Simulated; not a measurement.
## Simulated STM of Ru(0001)-(2x2)-Te, fcc site

Aim: Tersoff-Hamann images and vacuum spectra of Ru(0001)-(2x2)-Te, fcc site.

Program: an electronic-structure code. Level of theory: plane-wave DFT, PBE, built-in PAW, in the first sound run; inputs show where later runs differ. Results are calculated unless marked as measured.

### 1. Starting point

The cell holds 17 atoms: 16 Ru and 1 Te. Its edges and angles: a = 5.400 Å, b = 5.400 Å, c = 25.856 Å, α = 90.0°, β = 90.0°, γ = 60.0°. Vacuum lies along c.

### 2. Relaxation

The structure is relaxed first, because levels and dipoles at a surface follow the positions of the outer atoms.

Contents of input.yaml:

```yaml
crystal:
  lattice:
    - [5.4, 0.0, 0.0]
    - [2.7, 4.6765371804, 0.0]
    - [0.0, 0.0, 25.8561473571]
  atoms:
    - { symbol: Ru, position: [0.33333333, 0.33333333, 0.3287419383] }
    - { symbol: Ru, position: [0.33333333, 0.83333333, 0.3287419383] }
    - { symbol: Ru, position: [0.83333333, 0.33333333, 0.3287419383] }
    - { symbol: Ru, position: [0.83333333, 0.83333333, 0.3287419383] }
    - { symbol: Ru, position: [0.0, 0.0, 0.4114456749] }
    - { symbol: Ru, position: [0.0, 0.5, 0.4114456749] }
    - { symbol: Ru, position: [0.5, 0.0, 0.4114456749] }
    - { symbol: Ru, position: [0.5, 0.5, 0.4114456749] }
    - { symbol: Ru, position: [0.33333333, 0.33333333, 0.4941494115] }
    - { symbol: Ru, position: [0.33333333, 0.83333333, 0.4941494115] }
    - { symbol: Ru, position: [0.83333333, 0.33333333, 0.4941494115] }
    - { symbol: Ru, position: [0.83333333, 0.83333333, 0.4941494115] }
    - { symbol: Ru, position: [0.0, 0.0, 0.5768531481] }
    - { symbol: Ru, position: [0.0, 0.5, 0.5768531481] }
    - { symbol: Ru, position: [0.5, 0.0, 0.5768531481] }
    - { symbol: Ru, position: [0.5, 0.5, 0.5768531481] }
    - { symbol: Te, position: [0.1666666667, 0.1666666667, 0.6712580617] }
kpoints:
  mp_grid: { grid: [6, 6, 1] }
hamiltonian:
  xc: pbe
scf:
  occupations: { method: fermi_dirac, width: 0.1 }
  convergence: { dr2_threshold: 1.0e-08 }
efield:
  axis: 3
  dipole_correction: true
  ramp_position: 0.97
  ramp_width: 0.06
relax:
  f_tol: 0.015
  max_steps: 90
  constraints: [{ sites: [0, 1, 2, 3, 4, 5, 6, 7] }]
output:
  write_potential: true
  write_density: true
  volumetric_format: npy
```

Command:

```bash
> dft run input.yaml --threads 4 --pin off --max-ram 6144MiB --backend cpu --events-out ev --progress --plain --runs-dir out
```

Numbers of over 12 decimals in the logs are rounded to 6 here.

Output:

```text
Engine: dft, aarch64-unknown-linux-gnu
Pseudopotentials: kind: paw
Pseudopotential: Ru, paw, valence charge 16, recommended cutoff 420 eV (normal), Ru.paw
Pseudopotential: Te, paw, valence charge 16, recommended cutoff 420 eV (normal), Te.paw
Functional definition: PBE
  parameter kappa = 0.804
  parameter beta = 0.066725
  exchange = pbe_x(kappa = kappa, mu = beta*pi^2/3)
  correlation = pbe_c(beta = beta)
Crystal: 17 atoms, lattice volume = 652.953 Å³
Basis set: ecut = 420 eV, 12657 PW (Γ), exchange–correlation on 80×80×360 points (8 copies of the dense FFT grid, shifted against one another)
Bands: 164, of which v1, the nominal top of the filled ones, is band 136 counted from 1 (135 counted from 0)
Symmetry: 6 space group operations
Space group: P3m1 (ITA 156), of the structure as read, at distance tolerance 8.7e-5 Å
k-points: 7 of 36 (time reversal used)
Non-local potential: Ru, projectors of the file, l = 0: 3, l = 1: 2, l = 2: 2, l = 3: 1
Non-local potential: Te, projectors of the file, l = 0: 2, l = 1: 2, l = 2: 2, l = 3: 2
PAW form: soft (Blöchl's): semilocal exchange-correlation on the pseudo side does not see the compensation charge
PAW one-centre angular grid: Ru, 590 points (default); XC on 64 Gauss nodes
PAW one-centre angular grid: Te, 590 points (default); XC on 64 Gauss nodes
Initial density: superposition of atomic densities (neutral atoms: chi_scale 0, normalization atom), corrected by the library's trained network
Initial wavefunctions: pseudopotential atomic-orbital guess
Functional: x = pbe(κ = 0.804, μ = 0.219515), c = pbe(β = 0.066725)
SCF iter   1: F=—  HF=-101032.937517 eV  |F-HF|=—  |Δ(HF+E_count)|=         —  Δρ=1.21e-2  dr2=8.93e0  ethr=1.77e-3  p=0.116 e·Å  D=3.20e-2 V/Å  ΔV_dip=-0.83 eV  dr2_dipole=1.98e0  V_vac-E_F(+/−)=3.96/4.79 eV  ⟨swp⟩=8.0  Hψ=4936  notcnv=0  defer=2
efield: sawtooth ramp at fractional position 0.9700 (set: `efield.ramp_position`, or a place that a band, a saddle search or an elastic batch's reference lends), width 0.0600; the density the first Hamiltonian is built on has a dipole p = 0.116 e·Å; the dipole correction subtracts the counter field D = 3.20e-2 V/Å, which shifts the + side's vacuum level by -0.83 eV against the − side's; the planar-averaged density in the ramp window peaks in size at 9.4e-6 e/Å³
preconditioner: auto → LDOS  [metal: Δε(μ)=0.016 eV  Ē_g=4.598 eV  σ=0.100 eV  W_gap=0.04  n_scr=126 (ndim 8)  ℏωp=16.8 eV  f_vac=0.566  D(μ)=17.28/eV (n_scr^D=108)  β→1.0]
SCF iter   2: F=—  HF=-101032.753973 eV  |F-HF|=—  |Δ(HF+E_count)|=   1.84e-1  Δρ=5.70e-3  dr2=9.62e-1  ethr=1.77e-3  p=0.003 e·Å  D=8.38e-4 V/Å  ΔV_dip=-0.02 eV  dr2_dipole=1.62e-1  V_vac-E_F(+/−)=4.94/4.96 eV  ⟨swp⟩=2.0  Hψ=1437  notcnv=0  defer=3
SCF iter   3: F=—  HF=-101032.719065 eV  |F-HF|=—  |Δ(HF+E_count)|=   3.49e-2  Δρ=1.02e-3  dr2=2.28e-2  ethr=3.54e-4  p=0.057 e·Å  D=1.58e-2 V/Å  ΔV_dip=-0.41 eV  dr2_dipole=7.40e-3  V_vac-E_F(+/−)=4.62/5.03 eV  ⟨swp⟩=2.1  Hψ=1759  notcnv=0  defer=3
SCF iter   4: F=—  HF=-101032.717872 eV  |F-HF|=—  |Δ(HF+E_count)|=   1.19e-3  Δρ=2.72e-4  dr2=1.48e-3  ethr=8.39e-6  p=0.049 e·Å  D=1.35e-2 V/Å  ΔV_dip=-0.35 eV  dr2_dipole=7.40e-5  V_vac-E_F(+/−)=4.69/5.03 eV  ⟨swp⟩=2.7  Hψ=1724  notcnv=0  defer=3
SCF iter   5: F=—  HF=-101032.717900 eV  |F-HF|=—  |Δ(HF+E_count)|=   2.77e-5  Δρ=1.02e-4  dr2=1.40e-4  ethr=5.43e-7  p=0.050 e·Å  D=1.39e-2 V/Å  ΔV_dip=-0.36 eV  dr2_dipole=1.62e-6  V_vac-E_F(+/−)=4.68/5.04 eV  ⟨swp⟩=2.7  Hψ=1822  notcnv=0  defer=3
SCF iter   6: F=—  HF=-101032.717935 eV  |F-HF|=—  |Δ(HF+E_count)|=   3.50e-5  Δρ=3.17e-5  dr2=1.19e-5  ethr=5.14e-8  p=0.051 e·Å  D=1.41e-2 V/Å  ΔV_dip=-0.36 eV  dr2_dipole=7.60e-7  V_vac-E_F(+/−)=4.69/5.05 eV  ⟨swp⟩=3.0  Hψ=2082  notcnv=0  defer=3
SCF iter   7: F=—  HF=-101032.718801 eV  |F-HF|=—  |Δ(HF+E_count)|=   8.66e-4  Δρ=1.25e-5  dr2=2.07e-6  ethr=4.36e-9  p=0.051 e·Å  D=1.41e-2 V/Å  ΔV_dip=-0.36 eV  dr2_dipole=2.90e-7  V_vac-E_F(+/−)=4.69/5.05 eV  ⟨swp⟩=2.1  Hψ=1682  notcnv=0  defer=3
SCF iter   8: F=—  HF=-101032.718802 eV  |F-HF|=—  |Δ(HF+E_count)|=   5.21e-7  Δρ=5.22e-6  dr2=2.48e-7  ethr=7.61e-10  p=0.051 e·Å  D=1.41e-2 V/Å  ΔV_dip=-0.37 eV  dr2_dipole=8.94e-9  V_vac-E_F(+/−)=4.69/5.05 eV  ⟨swp⟩=3.4  Hψ=2153  notcnv=0  defer=3
SCF iter   9: F=—  HF=-101032.718802 eV  |F-HF|=—  |Δ(HF+E_count)|=   4.29e-7  Δρ=1.63e-6  dr2=2.20e-8  ethr=9.11e-11  p=0.051 e·Å  D=1.42e-2 V/Å  ΔV_dip=-0.37 eV  dr2_dipole=2.70e-10  V_vac-E_F(+/−)=4.69/5.05 eV  ⟨swp⟩=2.3  Hψ=1861  notcnv=0  defer=3
SCF iter  10: F=-101032.718802 eV  HF=-101032.718802 eV  |F-HF|=7.56e-8  |Δ(HF+E_count)|=   1.13e-7  Δρ=6.96e-7  dr2=2.69e-9  ethr=3.68e-12  p=0.051 e·Å  D=1.42e-2 V/Å  ΔV_dip=-0.37 eV  dr2_dipole=1.21e-11  V_vac-E_F(+/−)=4.69/5.05 eV  ⟨swp⟩=10.3  Hψ=8257  notcnv=0
SCF 1 converged in 10 iterations: F = -101032.718802 eV  dr2 = 2.69e-9
  greatest PAW one-centre occupation: 0.998 electrons in one spin orbital (limit 2), on the Ru atom at site 15 (counted from 0), in its partial waves of l = 0
relax step   1: F+E_penalty+E_count = -101032.71880221 eV  Δ(F+E_penalty+E_count) = +0.000e0 eV  max|allowed force component| = 2.544e0 eV/Å  Δτ_max = 0.0000 Å  (10 SCF iters, accepted)
Initial density: handed on by an earlier stage of this run
Initial wavefunctions: those handed on with the density
iter 1 solved again at ethr=9.42e-5 eV; its pass at ethr=3.10e-3 eV (dr2=2.56e-1 eV) is discarded
SCF iter   1: F=—  HF=-101033.162714 eV  |F-HF|=—  |Δ(HF+E_count)|=         —  Δρ=3.83e-3  dr2=3.20e-1  ethr=9.42e-5  p=0.051 e·Å  D=1.42e-2 V/Å  ΔV_dip=-0.37 eV  dr2_dipole=1.44e-2  V_vac-E_F(+/−)=4.69/5.06 eV  ⟨swp⟩=2.0  Hψ=4013  notcnv=0  defer=4
efield: sawtooth ramp at fractional position 0.9700 (set: `efield.ramp_position`, or a place that a band, a saddle search or an elastic batch's reference lends), width 0.0600; the density the first Hamiltonian is built on has a dipole p = 0.051 e·Å; the dipole correction subtracts the counter field D = 1.42e-2 V/Å, which shifts the + side's vacuum level by -0.37 eV against the − side's; the planar-averaged density in the ramp window peaks in size at 2.2e-6 e/Å³
eigensolver tolerance schedule calibrated: the retry pair's looser diagonalisation under-reported the residual by θ = 0.20 (0.13/decade); ethr = c·dr2/N_el runs at the constant in force after the calibration composes with the one it found (an armed cap, an earlier calibration), c = 5.8e-2
[...]
relax step   4: F+E_penalty+E_count = -101033.21400249 eV  Δ(F+E_penalty+E_count) = -2.591e-2 eV  max|allowed force component| = 4.315e-2 eV/Å  Δτ_max = 0.0672 Å  (9 SCF iters, accepted)
[...]
relax step   5: F+E_penalty+E_count = -101033.21426875 eV  Δ(F+E_penalty+E_count) = -2.663e-4 eV  max|allowed force component| = 1.821e-2 eV/Å  Δτ_max = 0.0024 Å  (6 SCF iters, accepted)
SCF iter   1: F=—  HF=-101033.213584 eV  |F-HF|=—  |Δ(HF+E_count)|=         —  Δρ=9.97e-5  dr2=9.77e-5  ethr=1.06e-6  p=0.074 e·Å  D=2.06e-2 V/Å  ΔV_dip=-0.53 eV  dr2_dipole=1.24e-5  V_vac-E_F(+/−)=4.52/5.06 eV  ⟨swp⟩=2.0  Hψ=1731  notcnv=0  defer=4
efield: sawtooth ramp at fractional position 0.9700 (set: `efield.ramp_position`, or a place that a band, a saddle search or an elastic batch's reference lends), width 0.0600; the density the first Hamiltonian is built on has a dipole p = 0.074 e·Å; the dipole correction subtracts the counter field D = 2.06e-2 V/Å, which shifts the + side's vacuum level by -0.53 eV against the − side's; the planar-averaged density in the ramp window peaks in size at 2.6e-6 e/Å³
preconditioner: auto → LDOS  [metal: Δε(μ)=0.049 eV  Ē_g=4.701 eV  σ=0.100 eV  W_gap=0.12  n_scr=126 (ndim 8)  ℏωp=16.8 eV  f_vac=0.573  D(μ)=17.98/eV (n_scr^D=108)  β→1.0]
SCF iter   2: F=—  HF=-101033.213689 eV  |F-HF|=—  |Δ(HF+E_count)|=   1.05e-4  Δρ=5.03e-5  dr2=3.27e-5  ethr=3.59e-8  p=0.074 e·Å  D=2.06e-2 V/Å  ΔV_dip=-0.53 eV  dr2_dipole=2.23e-6  V_vac-E_F(+/−)=4.52/5.06 eV  ⟨swp⟩=3.0  Hψ=2712  notcnv=0  defer=4
SCF iter   3: F=—  HF=-101033.213685 eV  |F-HF|=—  |Δ(HF+E_count)|=   3.88e-6  Δρ=2.36e-5  dr2=7.95e-6  ethr=1.20e-8  p=0.075 e·Å  D=2.06e-2 V/Å  ΔV_dip=-0.53 eV  dr2_dipole=4.88e-8  V_vac-E_F(+/−)=4.52/5.06 eV  ⟨swp⟩=2.1  Hψ=1823  notcnv=0  defer=4
SCF iter   4: F=—  HF=-101033.214338 eV  |F-HF|=—  |Δ(HF+E_count)|=   6.53e-4  Δρ=5.73e-6  dr2=1.86e-7  ethr=2.92e-9  p=0.074 e·Å  D=2.06e-2 V/Å  ΔV_dip=-0.53 eV  dr2_dipole=2.30e-9  V_vac-E_F(+/−)=4.52/5.06 eV  ⟨swp⟩=2.3  Hψ=1717  notcnv=0  defer=4
SCF iter   5: F=—  HF=-101033.214339 eV  |F-HF|=—  |Δ(HF+E_count)|=   3.16e-8  Δρ=1.56e-6  dr2=2.67e-8  ethr=6.83e-11  p=0.074 e·Å  D=2.06e-2 V/Å  ΔV_dip=-0.53 eV  dr2_dipole=3.16e-11  V_vac-E_F(+/−)=4.52/5.06 eV  ⟨swp⟩=3.0  Hψ=2310  notcnv=0  defer=4
SCF iter   6: F=-101033.214339 eV  HF=-101033.214339 eV  |F-HF|=2.36e-8  |Δ(HF+E_count)|=   4.27e-8  Δρ=4.71e-7  dr2=1.98e-9  ethr=3.68e-12  p=0.074 e·Å  D=2.06e-2 V/Å  ΔV_dip=-0.53 eV  dr2_dipole=8.91e-11  V_vac-E_F(+/−)=4.52/5.06 eV  ⟨swp⟩=10.0  Hψ=8349  notcnv=0
SCF 6 converged in 6 iterations: F = -101033.214339 eV  dr2 = 1.98e-9
relax step   6: F+E_penalty+E_count = -101033.21433860 eV  Δ(F+E_penalty+E_count) = -6.984e-5 eV  max|allowed force component| = 5.111e-3 eV/Å  Δτ_max = 0.0019 Å  (6 SCF iters, accepted)
NSCF: frozen V_eff on 7 k-points
the band table was solved once a step of the walk had ended and its energy, with any forces and stress, was formed, with the checks that follow a solve (4478 applications of the Hamiltonian). They found nothing against the state; the energy, forces and stress were not computed again (output.eigenvalues in the input reference)
WARN: The output density's exchange-correlation potential varies sharply where the density is thin. Do not read a vacuum level from v_tot or v_xc, or from such a field of the output density. On a cell that repeats whose density bears no net charge and no dipole along the vacuum's axis use v_es (v_loc + v_h of the components); under efield.dipole_correction with no amplitude use v_es + v_field, which holds any externa [...]
SCF converged after 6 iterations
Free energy (F): -101033.214339 eV
Harris-Foulkes:  -101033.214339 eV  (|F-HF|=2.36e-8)
Internal energy: -101032.621042 eV  (E = F + TS)
E sigma→0 (E₀):  -101032.917690 eV
Entropy (-TS):   -0.593296 eV (-34.900 meV/atom)
Fermi energy:    5.348958 eV
Dipole field:    D = 0.020629 V/Å  (p = 0.074439 e·Å, saw-weighted, corrected)
Work function:   Φ+ = 4.5246 eV   Φ− = 5.0580 eV
Levels:          The Fermi level and band energies are counted from a zero that moves with the ramp; work functions are not
--- Per-component energies (eV) ---
  E_band       = -5781.677483
  E_kinetic    = 8398.290330
  E_local      = -498244.529951  (includes V_loc(G=0)·N_el)
  E_nonlocal   = 5185.493213
  E_hartree    = 243361.876535
  E_xc         = -3163.732953
  E_vxc        = -3918.749378  (∫ρ·V_xc dr)
  E_paw        = -60036.780788  (= ΣΔE_a)
  E_vpaw       = -3931.053617  (= ΣTr[D̂ρ^β])
  E_aug_tail   = -0.003275  (compensation charges beyond the density's cutoff)
  E_efield     = 0.000768  (sawtooth field / dipole correction)
  E_vefield    = 5.114787  (∫n·V_field dr)
  E_ewald      = 203466.765080
  E_smearing   = -0.593296  (= −TS)
  E_closure    = -0.000000  (closes the sum)
  Σ components = -101033.214339   (vs F -101033.214339, Δ=0.00e0)
--- Forces (eV/Å), atoms counted from 1 ---
  atom   1  Ru     0.01409992     0.00814059     0.43485135
  atom   2  Ru     0.00000000    -0.01628118     0.43485135
  atom   3  Ru    -0.01409992     0.00814059     0.43485135
  atom   4  Ru     0.00000000     0.00000000     0.40008252
  atom   5  Ru     0.04648440     0.02683778    -0.46286224
  atom   6  Ru    -0.00000000    -0.05367556    -0.46286224
  atom   7  Ru    -0.04648440     0.02683778    -0.46286224
  atom   8  Ru    -0.00000000    -0.00000000    -0.31694727
  atom   9  Ru    -0.00067596    -0.00039027    -0.00060565
  atom  10  Ru    -0.00000000     0.00078054    -0.00060565
  atom  11  Ru     0.00067596    -0.00039027    -0.00060565
  atom  12  Ru    -0.00000000    -0.00000000    -0.00511068
  atom  13  Ru     0.00294865     0.00170241     0.00177265
  atom  14  Ru    -0.00000000    -0.00340481     0.00177265
  atom  15  Ru    -0.00294865     0.00170241     0.00177265
  atom  16  Ru    -0.00000000     0.00000000     0.00276497
  atom  17  Te     0.00000000     0.00000000    -0.00024427
  max |Σ_I F_I| component: 1.36e-5 eV/Å
--- Band table (eV; the first three rows and the last of 7) ---
  k-point 0: bands = [... 132 lower, 5.7505, 5.7505, 6.1215, 6.2794, 6.2794, 6.4357, 6.4949, 6.4949, ... 24 higher]
  k-point 1: bands = [... 132 lower, 5.4615, 5.5542, 5.6483, 5.8759, 5.9161, 6.1357, 6.2723, 6.3612, ... 24 higher]
  k-point 2: bands = [... 132 lower, 4.9343, 5.0092, 5.0972, 5.1534, 5.3326, 5.5950, 5.6468, 5.7272, ... 24 higher]
  k-point 6: bands = [... 132 lower, 4.7338, 4.8697, 4.9072, 4.9806, 5.3354, 5.5054, 5.5224, 5.5808, ... 24 higher]
--- Relaxed structure (6 steps of the walk, 6 accepted, 0 SCFs on fresh bases) ---
  F+E_penalty+E_count = -101033.21433860 eV   max|allowed force component| = 5.111e-3 eV/Å
  atoms:
    - { symbol: Ru, position: [0.333333, 0.333333, 0.328742] }
    - { symbol: Ru, position: [0.333333, 0.833333, 0.328742] }
    - { symbol: Ru, position: [0.833333, 0.333333, 0.328742] }
    - { symbol: Ru, position: [0.833333, 0.833333, 0.328742] }
    - { symbol: Ru, position: [1.360567433760595e-17, 1.360567433760595e-17, 0.411446] }
    - { symbol: Ru, position: [5.551115123125783e-17, 0.5, 0.411446] }
    - { symbol: Ru, position: [0.500000, 1.360567433760595e-17, 0.411446] }
    - { symbol: Ru, position: [0.500000, 0.5, 0.411446] }
    - { symbol: Ru, position: [0.333793, 0.333793, 0.495101] }
    - { symbol: Ru, position: [0.333793, 0.832414, 0.495101] }
    - { symbol: Ru, position: [0.832414, 0.333793, 0.495101] }
    - { symbol: Ru, position: [0.833333, 0.833333, 0.493047] }
    - { symbol: Ru, position: [-0.000478091, -0.000478091, 0.575734] }
    - { symbol: Ru, position: [-0.000478091, 0.500956, 0.575734] }
    - { symbol: Ru, position: [0.500956, -0.000478091, 0.575734] }
    - { symbol: Ru, position: [0.500000, 0.5, 0.575967] }
    - { symbol: Te, position: [0.166667, 0.166667, 0.658582] }
```

Wall time 3.6 min (4 threads of Arm Neoverse N1, shared host); peak memory 2.5 GiB; 14 min of CPU time.

The steps of the relaxation:

```csv
step,energy less that of the first step (eV),largest force component (eV/Å)
1,0.0000,2.5436
2,-0.4247,1.0628
3,-0.4693,0.8326
4,-0.4952,0.0431
5,-0.4955,0.0182
6,-0.4955,0.0051
```

The run keeps the 6 symmetry operations that it works with, so distortions that break them were not tested.

The atoms that moved most (Å):

```csv
atom,dx,dy,dz,length
Te17,0.000,0.000,-0.328,0.328
Ru15,0.004,-0.002,-0.029,0.029
Ru14,0.000,0.004,-0.029,0.029
Ru13,-0.004,-0.002,-0.029,0.029
Ru12,0.000,0.000,-0.029,0.029
Ru9,0.004,0.002,0.025,0.025
Ru11,-0.004,0.002,0.025,0.025
Ru10,0.000,-0.004,0.025,0.025
```

This step gave:

- energy at zero smearing: -101032.9177 eV
- work function, upper face: 4.525 eV
- work function, lower face: 5.058 eV
- dipole along the normal: 0.07444 e·Å
- step between the vacuum levels: -0.5334 eV

The relaxation took 6 steps and lowered the energy by 0.50 eV; the largest force on the free atoms ends at 0.0051 eV/Å.

The work function of the upper face is 4.52 eV.

(Part 1 of 3 ends here.)

[Logs are printed without paths, hosts, clocks, repeated set-up lines and the standing remarks that a program may print on its own settings, such as how far it seeks lower states.]

[Hosts, paths, dates, database ids (printed as entryN), source tags and the programs' standing remarks are cut or masked in the printed files.]
